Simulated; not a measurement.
# GeCl2 (model cell, started as rutile): following an unstable mode, part 2 of 3

Which phase does GeCl2 (model cell, started as rutile) fall into along its unstable mode, and how much energy does it gain?

DFT r2SCAN, scalar-relativistic, plane waves, PAW.

So far. Step 4 (The mode frozen in, largest atomic shift 0.14 Å): The run ends at a pressure of 0.96 GPa, with forces up to 0.14 eV/Å. Step 5 (Energy along the mode, all amplitudes (two of the runs …): The lowest of the steps tried is at 0.14 Å, 7.36 meV/atom below the parent; the bottom of the well need not coincide with a step.

The structure was built from a prototype and need not be the compound's stable phase.

### Step 6. Relaxation from the frozen mode

Starting from the lowest point found, all atoms and the cell are let go, so that strain and other modes of the same symmetry can join in.

input.yaml reads:

```yaml
crystal:
  lattice:
    - [6.3207850091, 0.0, 0.0]
    - [0.0, 6.3207850091, 0.0]
    - [0.0, 0.0, 3.9452370847]
  atoms:
    - { symbol: Ge, position: [0.0114593872, 0.0068370843, 0.0] }
    - { symbol: Ge, position: [0.5131577743, 0.4905896233, 0.5] }
    - { symbol: Cl, position: [0.2876702308, 0.2843186011, 0.0] }
    - { symbol: Cl, position: [0.6903824107, 0.6870307809, 0.0] }
    - { symbol: Cl, position: [0.7843997552, 0.2183174811, 0.5] }
    - { symbol: Cl, position: [0.187111935, 0.8156053012, 0.5] }
kpoints:
  mp_grid: { grid: [4, 4, 8] }
hamiltonian:
  xc: r2scan
scf:
  occupations: { method: fixed }
output:
  forces: true
  stress: true
  eigenvalues: true
relax:
  adjacent_minimum: "off"
  f_tol: 0.002
  max_steps: 120
  cell: { stress_tol: 0.03 }
```

On the command line:

```
$ dft run input.yaml --threads 8 --pin off --max-ram 14336MiB --backend cpu --events-out ev --progress --plain --runs-dir out
```

Numbers of over 12 decimals in the logs are rounded to 6 here.

Output:

```text
[...]
Crystal: 6 atoms, lattice volume = 157.621 Å³
Basis set: ecut = 500 eV, 4059 PW (Γ), exchange–correlation on 192×192×120 points (64 copies of the dense FFT grid, shifted against one another)
Bands: 34, of which v1, the nominal top of the filled ones, is band 28 counted from 1 (27 counted from 0)
Symmetry: 2 space group operations
[...]
k-points: 50 of 128 (time reversal used)
[...]
SCF iter   1: F=—  HF=-12944.741169 eV  |F-HF|=—  |Δ(HF+E_count)|=         —  Δρ=4.90e-3  dr2=2.24e-2  dr2_τ=9.52e-3  ethr=1.77e-3  ⟨swp⟩=5.0  Hψ=6104  notcnv=0  defer=195
[...]
SCF iter   7: F=-12944.760515 eV  HF=-12944.760515 eV  |F-HF|=1.70e-8  |Δ(HF+E_count)|=   1.58e-7  Δρ=3.20e-6  dr2=2.39e-8  dr2_τ=1.18e-9  ethr=1.79e-10  ⟨swp⟩=10.8  Hψ=7766  notcnv=0
SCF 1 converged in 7 iterations: F = -12944.760515 eV  dr2 = 2.39e-8
[...]
relax step   1: F+E_penalty+E_count = -12944.76051503 eV  Δ(F+E_penalty+E_count) = +0.000e0 eV  max|allowed force component| = 1.008e-1 eV/Å  Δτ_max = 0.0000 Å  P = +0.957 GPa  Ω = 157.621 Å³  (7 SCF iters, dr2 threshold 1.00e-7 eV, accepted)
Crystal: 6 atoms, lattice volume = 164.115 Å³
Basis set: ecut = 500 eV, 4149 PW (Γ), exchange–correlation on 192×192×120 points (64 copies of the dense FFT grid, shifted against one another)
[...]
iter 1 solved again at ethr=3.29e-5 eV; its pass at ethr=3.10e-3 eV (dr2=1.84e-2 eV) is discarded
[...]
SCF iter   7: F=-12944.790129 eV  HF=-12944.790129 eV  |F-HF|=3.23e-8  |Δ(HF+E_count)|=   6.08e-7  Δρ=3.63e-6  dr2=3.98e-8  dr2_τ=1.96e-9  ethr=1.07e-9  ⟨swp⟩=9.6  Hψ=7636  notcnv=0
SCF 2 converged in 7 iterations: F = -12944.790129 eV  dr2 = 3.98e-8
relax step   2: F+E_penalty+E_count = -12944.79012938 eV  Δ(F+E_penalty+E_count) = -2.961e-2 eV  max|allowed force component| = 2.043e-1 eV/Å  Δτ_max = 0.0526 Å  P = -0.252 GPa  Ω = 164.115 Å³  energy of the carried Pulay correction = -8.910e-4 eV  (7 SCF iters, dr2 threshold 6.00e-7 eV, accepted)
Crystal: 6 atoms, lattice volume = 167.347 Å³
Basis set: ecut = 500 eV, 4239 PW (Γ), exchange–correlation on 192×192×120 points (64 copies of the dense FFT grid, shifted against one another)
[...]
SCF iter   6: F=-12944.811207 eV  HF=-12944.811208 eV  |F-HF|=5.19e-8  |Δ(HF+E_count)|=   5.83e-7  Δρ=1.05e-5  dr2=1.71e-7  dr2_τ=7.17e-9  ethr=1.07e-9  ⟨swp⟩=10.2  Hψ=8394  notcnv=0
SCF 3 converged in 6 iterations: F = -12944.811207 eV  dr2 = 1.71e-7
relax step   3: F+E_penalty+E_count = -12944.81120746 eV  Δ(F+E_penalty+E_count) = -2.108e-2 eV  max|allowed force component| = 2.216e-1 eV/Å  Δτ_max = 0.0535 Å  P = -0.354 GPa  Ω = 167.347 Å³  energy of the carried Pulay correction = -1.321e-3 eV  (6 SCF iters, dr2 threshold 6.00e-7 eV, accepted)
[... from here on, the SCF cycles and remarks between the steps are left out ...]
relax step   4: F+E_penalty+E_count = -12944.82613010 eV  Δ(F+E_penalty+E_count) = -1.492e-2 eV  max|allowed force component| = 5.315e-1 eV/Å  Δτ_max = 0.1913 Å  P = +0.925 GPa  Ω = 177.190 Å³  energy of the carried Pulay correction = -2.581e-3 eV  (7 SCF iters, dr2 threshold 6.00e-7 eV, accepted)
relax step   5: F+E_penalty+E_count = -12944.86980166 eV  Δ(F+E_penalty+E_count) = -4.367e-2 eV  max|allowed force component| = 1.718e-1 eV/Å  Δτ_max = 0.1764 Å  P = -0.304 GPa  Ω = 178.826 Å³  energy of the carried Pulay correction = -2.783e-3 eV  (8 SCF iters, dr2 threshold 6.00e-7 eV, accepted)
relax step   6: F+E_penalty+E_count = -12944.88599507 eV  Δ(F+E_penalty+E_count) = -1.619e-2 eV  max|allowed force component| = 2.068e-1 eV/Å  Δτ_max = 0.2000 Å  P = -0.483 GPa  Ω = 180.378 Å³  energy of the carried Pulay correction = -2.973e-3 eV  (7 SCF iters, dr2 threshold 6.00e-7 eV, accepted)
relax step   7: F+E_penalty+E_count = -12944.89753293 eV  Δ(F+E_penalty+E_count) = -1.154e-2 eV  max|allowed force component| = 1.475e-1 eV/Å  Δτ_max = 0.0827 Å  P = -0.469 GPa  Ω = 180.622 Å³  energy of the carried Pulay correction = -3.003e-3 eV  (6 SCF iters, dr2 threshold 6.00e-7 eV, accepted)
relax step   8: F+E_penalty+E_count = -12944.90054089 eV  Δ(F+E_penalty+E_count) = -3.008e-3 eV  max|allowed force component| = 2.005e-1 eV/Å  Δτ_max = 0.0354 Å  P = +0.302 GPa  Ω = 177.955 Å³  energy of the carried Pulay correction = -2.675e-3 eV  (6 SCF iters, dr2 threshold 6.00e-7 eV, accepted)
relax step   9: F+E_penalty+E_count = -12944.90715283 eV  Δ(F+E_penalty+E_count) = -6.612e-3 eV  max|allowed force component| = 2.121e-2 eV/Å  Δτ_max = 0.0561 Å  P = +0.021 GPa  Ω = 175.980 Å³  energy of the carried Pulay correction = -2.430e-3 eV  (6 SCF iters, dr2 threshold 6.00e-7 eV, accepted)
relax step  10: F+E_penalty+E_count = -12944.90705984 eV  Δ(F+E_penalty+E_count) = +9.299e-5 eV  max|allowed force component| = 5.819e-2 eV/Å  Δτ_max = 0.0303 Å  P = +0.021 GPa  Ω = 175.492 Å³  energy of the carried Pulay correction = -2.369e-3 eV  (7 SCF iters, dr2 threshold 2.81e-8 eV, rejected (line search))
relax step  11: F+E_penalty+E_count = -12944.90779116 eV  Δ(F+E_penalty+E_count) = -6.383e-4 eV  max|allowed force component| = 1.216e-2 eV/Å  Δτ_max = 0.0120 Å  P = +0.011 GPa  Ω = 175.607 Å³  energy of the carried Pulay correction = -2.383e-3 eV  (10 SCF iters, accepted)
relax step  12: F+E_penalty+E_count = -12944.90847685 eV  Δ(F+E_penalty+E_count) = -6.857e-4 eV  max|allowed force component| = 3.085e-2 eV/Å  Δτ_max = 0.0324 Å  P = +0.044 GPa  Ω = 174.320 Å³  energy of the carried Pulay correction = -2.221e-3 eV  (7 SCF iters, dr2 threshold 9.25e-9 eV, accepted)
relax step  13: F+E_penalty+E_count = -12944.90804530 eV  Δ(F+E_penalty+E_count) = +4.315e-4 eV  max|allowed force component| = 4.502e-2 eV/Å  Δτ_max = 0.0223 Å  P = -0.003 GPa  Ω = 173.639 Å³  energy of the carried Pulay correction = -2.135e-3 eV  (6 SCF iters, dr2 threshold 5.95e-8 eV, rejected (line search))
relax step  14: F+E_penalty+E_count = -12944.90857191 eV  Δ(F+E_penalty+E_count) = -9.506e-5 eV  max|allowed force component| = 1.176e-2 eV/Å  Δτ_max = 0.0077 Å  P = -0.082 GPa  Ω = 175.258 Å³  energy of the carried Pulay correction = -2.339e-3 eV  (10 SCF iters, accepted)
relax step  15: F+E_penalty+E_count = -12944.90880953 eV  Δ(F+E_penalty+E_count) = -2.376e-4 eV  max|allowed force component| = 4.973e-3 eV/Å  Δτ_max = 0.0026 Å  P = -0.001 GPa  Ω = 174.669 Å³  energy of the carried Pulay correction = -2.265e-3 eV  (6 SCF iters, dr2 threshold 3.44e-8 eV, accepted)
relax step  16: F+E_penalty+E_count = -12944.90884466 eV  Δ(F+E_penalty+E_count) = -3.513e-5 eV  max|allowed force component| = 1.519e-3 eV/Å  Δτ_max = 0.0021 Å  P = -0.002 GPa  Ω = 174.494 Å³  energy of the carried Pulay correction = -2.243e-3 eV  (6 SCF iters, dr2 threshold 1.55e-9 eV, accepted)
Basis set: ecut = 500 eV, 4421 PW (Γ), exchange–correlation on 200×216×120 points (64 copies of the dense FFT grid, shifted against one another)
[...]
SCF iter   8: F=-12944.911376 eV  HF=-12944.911376 eV  |F-HF|=3.64e-12  |Δ(HF+E_count)|=  6.00e-11  Δρ=1.89e-8  dr2=5.89e-13  dr2_τ=7.00e-14  ethr=1.00e-12  ⟨swp⟩=13.6  Hψ=9546  notcnv=0
SCF 17 converged in 8 iterations: F = -12944.911376 eV  dr2 = 5.89e-13
relax step  17: F+E_penalty+E_count = -12944.91137559 eV  Δ(F+E_penalty+E_count) = -2.531e-3 eV  max|allowed force component| = 1.558e-3 eV/Å  Δτ_max = 0.0000 Å  P = -0.002 GPa  Ω = 174.494 Å³  stress off target by 3.15e-3 GPa  SCF on the basis re-selected at this cell (its energy is not comparable with the rows above)  (8 SCF iters)
basis re-selected at this cell: Δ(F+E_penalty+E_count) = -2.531e-3 eV, ΔP = +0.000 GPa vs the last step (what re-selecting the basis moved, of the pressure what is left beyond the Pulay correction that the steps carried, after the strain that the cell walked since its last selection, with what the two solves' SCF thresholds leave and, on support functions, any second-order correction that the steps lacked; it is no measure of the basis error at this ecutwfc). The dense FFT grid was sized anew with the basis: this SCF ran on 50×54×30 points, the steps before it on 48×48×30, so part of this shift can come from that change (see relax.cell in the input reference). [rest of the remark cut]
SCF converged after 8 iterations
Free energy (F): -12944.911376 eV
[...]
Internal energy: -12944.911376 eV  (E = F + TS)
E sigma→0 (E₀):  -12944.911376 eV
Fermi energy:    2.057700 eV
[...]
--- Forces (eV/Å), atoms counted from 1 ---
  atom   1  Ge     0.00117282    -0.00121802     0.00000000
  atom   2  Ge     0.00118816     0.00121569     0.00000000
  atom   3  Cl     0.00035090     0.00059654    -0.00000000
  atom   4  Cl    -0.00155816    -0.00067848     0.00000000
  atom   5  Cl     0.00037182    -0.00062061    -0.00000000
  atom   6  Cl    -0.00152586     0.00070795     0.00000000
  max |Σ_I F_I| component: 3.06e-6 eV/Å
--- Stress (GPa, compression-positive) ---
       -0.001982       0.000118       0.000000
        0.000118      -0.000104       0.000000
        0.000000       0.000000      -0.003150
  P = ⅓ Tr σ = -0.0017 GPa (-0.017 kbar)
--- Band table (eV; the first three rows and the last of 50) ---
  k-point 0: bands = [... 24 lower, 0.2974, 0.4331, 0.4747, 1.9868, 4.7282, 5.0340, 6.0895, 7.1027, ... 2 higher]
  k-point 1: bands = [... 24 lower, 0.3196, 0.3445, 0.7167, 2.0577, 5.1427, 5.3875, 5.8849, 7.1186, ... 2 higher]
  k-point 2: bands = [... 24 lower, 0.2470, 0.2627, 0.8470, 1.9675, 5.6687, 5.9949, 6.0105, 6.8466, ... 2 higher]
  k-point 49: bands = [... 24 lower, 0.0747, 0.0748, 0.7266, 0.7267, 6.0139, 6.0141, 6.6328, 6.6328, ... 2 higher]
--- Relaxed structure (16 steps of the walk, 14 accepted, 1 SCFs on fresh bases) ---
  F+E_penalty+E_count = -12944.91137559 eV   max|allowed force component| = 1.558e-3 eV/Å   (the final SCF, on the basis selected at the relaxed cell)
  cell:  # Å, volume = 174.4941 Å³
    - [6.644984, -0.000124285, 0.0]
    - [-0.000124285, 6.881942, 0.0]
    - [0.0, 0.0, 3.815714]
  atoms:
    - { symbol: Ge, position: [0.037498, 0.027646, 0.0] }
    - { symbol: Ge, position: [0.537515, 0.473261, 0.500000] }
    - { symbol: Cl, position: [0.216024, 0.311658, 0.0] }
    - { symbol: Cl, position: [0.733592, 0.618987, 0.0] }
    - { symbol: Cl, position: [0.716003, 0.189243, 0.500000] }
    - { symbol: Cl, position: [0.233550, 0.881903, 0.500000] }
```

Wall time 3.5 min (8 threads of Arm Neoverse N1, shared host); peak memory 1.1 GiB.

The steps of the relaxation:

```tsv
step	energy less that of the first step (eV)	largest force component (eV/Å)	pressure (GPa)	volume (Å³)
1	0.0000	0.1008	0.96	157.62
2	-0.0296	0.2043	-0.25	164.12
3	-0.0507	0.2216	-0.35	167.35
4	-0.0656	0.5315	0.92	177.19
5	-0.1093	0.1718	-0.30	178.83
6	-0.1255	0.2068	-0.48	180.38
7	-0.1370	0.1475	-0.47	180.62
8	-0.1400	0.2005	0.30	177.96
9	-0.1466	0.0212	0.02	175.98
10	-0.1465	0.0582	0.02	175.49
11	-0.1473	0.0122	0.01	175.61
12	-0.1480	0.0308	0.04	174.32
13	-0.1475	0.0450	0.00	173.64
14	-0.1481	0.0118	-0.08	175.26
15	-0.1483	0.0050	0.00	174.67
16	-0.1483	0.0015	0.00	174.49
17*	-0.1509	0.0016	0.00	174.49
```

Relaxation steps marked * repeat the geometry before them on a plane-wave basis chosen anew for their cell, so energy and pressure can jump there. Relaxation steps 10, 13 were tried and not accepted.

The run keeps the 2 symmetry operations that it works with, so distortions that break them were not tested.

```tsv
cell as run	before	after	change
a (Å)	6.321	6.645	+5.1 %
b (Å)	6.321	6.882	+8.9 %
c (Å)	3.945	3.816	-3.3 %
volume (Å³/atom)	26.27	29.08	+10.7 %
```

The atoms that moved most (Å, as changes of fractional coordinates times the final cell):

```tsv
atom	dx	dy	dz	length
Cl6	0.309	0.456	0.000	0.551
Cl4	0.287	-0.468	0.000	0.549
Cl3	-0.476	0.188	0.000	0.512
Cl5	-0.454	-0.200	0.000	0.497
Ge1	0.173	0.143	0.000	0.225
Ge2	0.162	-0.119	0.000	0.201
```

Final coordinates:

```xyz
6
Lattice="6.6450 -0.0001 0.0000 -0.0001 6.8819 0.0000 0.0000 0.0000 3.8157" Properties=species:S:1:pos:R:3 pbc="T T T"
Ge    0.2492    0.1903    0.0000
Ge    3.5717    3.2569    1.9079
Cl    1.4354    2.1448    0.0000
Cl    4.8746    4.2597    0.0000
Cl    4.7578    1.3023    1.9079
Cl    1.5518    6.0692    1.9079
```

This step gave:

* pressure: -0.001745 GPa
* gap on the k-mesh: 2.670 eV
* volume per atom: 29.08 Å³

The distorted start has space group Pm; the relaxation ends in Pmn2_1.

### Step 7. The new phase in its own primitive cell

The relaxed structure is symmetrised, reduced to its primitive cell and relaxed tightly, as its phonons need.

input.yaml reads:

```yaml
crystal:
  lattice:
    - [3.8157138705, 0.0, 0.0]
    - [0.0, 6.8819418847, 0.0]
    - [0.0, 0.0, 6.644983588]
  atoms:
    - { symbol: Ge, position: [0.0, 0.722807682, 0.0374984421] }
    - { symbol: Ge, position: [0.5, 0.277192318, 0.5374984421] }
    - { symbol: Cl, position: [0.0, 0.4387960091, 0.2160241743] }
    - { symbol: Cl, position: [0.0, 0.131466156, 0.7335921091] }
    - { symbol: Cl, position: [0.5, 0.5612039909, 0.7160241743] }
    - { symbol: Cl, position: [0.5, 0.868533844, 0.2335921091] }
kpoints:
  mp_grid: { grid: [6, 4, 4] }
hamiltonian:
  xc: r2scan
scf:
  occupations: { method: fixed }
output:
  forces: true
  stress: true
  eigenvalues: true
relax:
  adjacent_minimum: "off"
  f_tol: 0.001
  max_steps: 60
  cell: { stress_tol: 0.01 }
```

Output:

```text
[...]
Crystal: 6 atoms, lattice volume = 174.494 Å³
Basis set: ecut = 500 eV, 4421 PW (Γ), exchange–correlation on 120×216×200 points (64 copies of the dense FFT grid, shifted against one another)
Bands: 34, of which v1, the nominal top of the filled ones, is band 28 counted from 1 (27 counted from 0)
Symmetry: 4 space group operations
[...]
cell:  # Å, volume = 174.5065 Å³
    - [3.815976, 0.0, 0.0]
    - [0.0, 6.881826, 0.0]
    - [0.0, 0.0, 6.645113]
  atoms:
    - { symbol: Ge, position: [0, 0.722795, 0.037542] }
    - { symbol: Ge, position: [0.5, 0.277205, 0.537542] }
    - { symbol: Cl, position: [0, 0.438770, 0.216055] }
    - { symbol: Cl, position: [0, 0.131469, 0.733518] }
    - { symbol: Cl, position: [0.5, 0.561230, 0.716055] }
    - { symbol: Cl, position: [0.5, 0.868531, 0.233518] }
[key lines of the parts left out:]
SCF converged after 6 iterations
Free energy (F): -12944.911359 eV
Fermi energy:    2.064521 eV
P = ⅓ Tr σ = 0.0004 GPa (0.004 kbar)
```

Run time: 30 s. Hardware: 8 threads; peak memory 1 GiB.

Little changed from the start: no atom moved by 0.005 Å and no cell edge by 0.1 %.

Numbers from this step:

```
pressure           : 4.44e-4 GPa
gap on the k-mesh  : 2.663 eV
direct gap on mesh : 2.741 eV
```

The largest force component left is 0.18 meV/Å and the pressure is 0.000 GPa, within the tolerances set. The cell now holds 29.08 Å³/atom.

(Part 2 of 3 ends here.)

[Logs are printed without paths, hosts, clocks, repeated set-up lines and the standing remarks that a program may print on its own settings, such as how far it seeks lower states.]

[Hosts, paths, dates, database ids (printed as entryN), source tags and the programs' standing remarks are cut or masked in the printed files.]
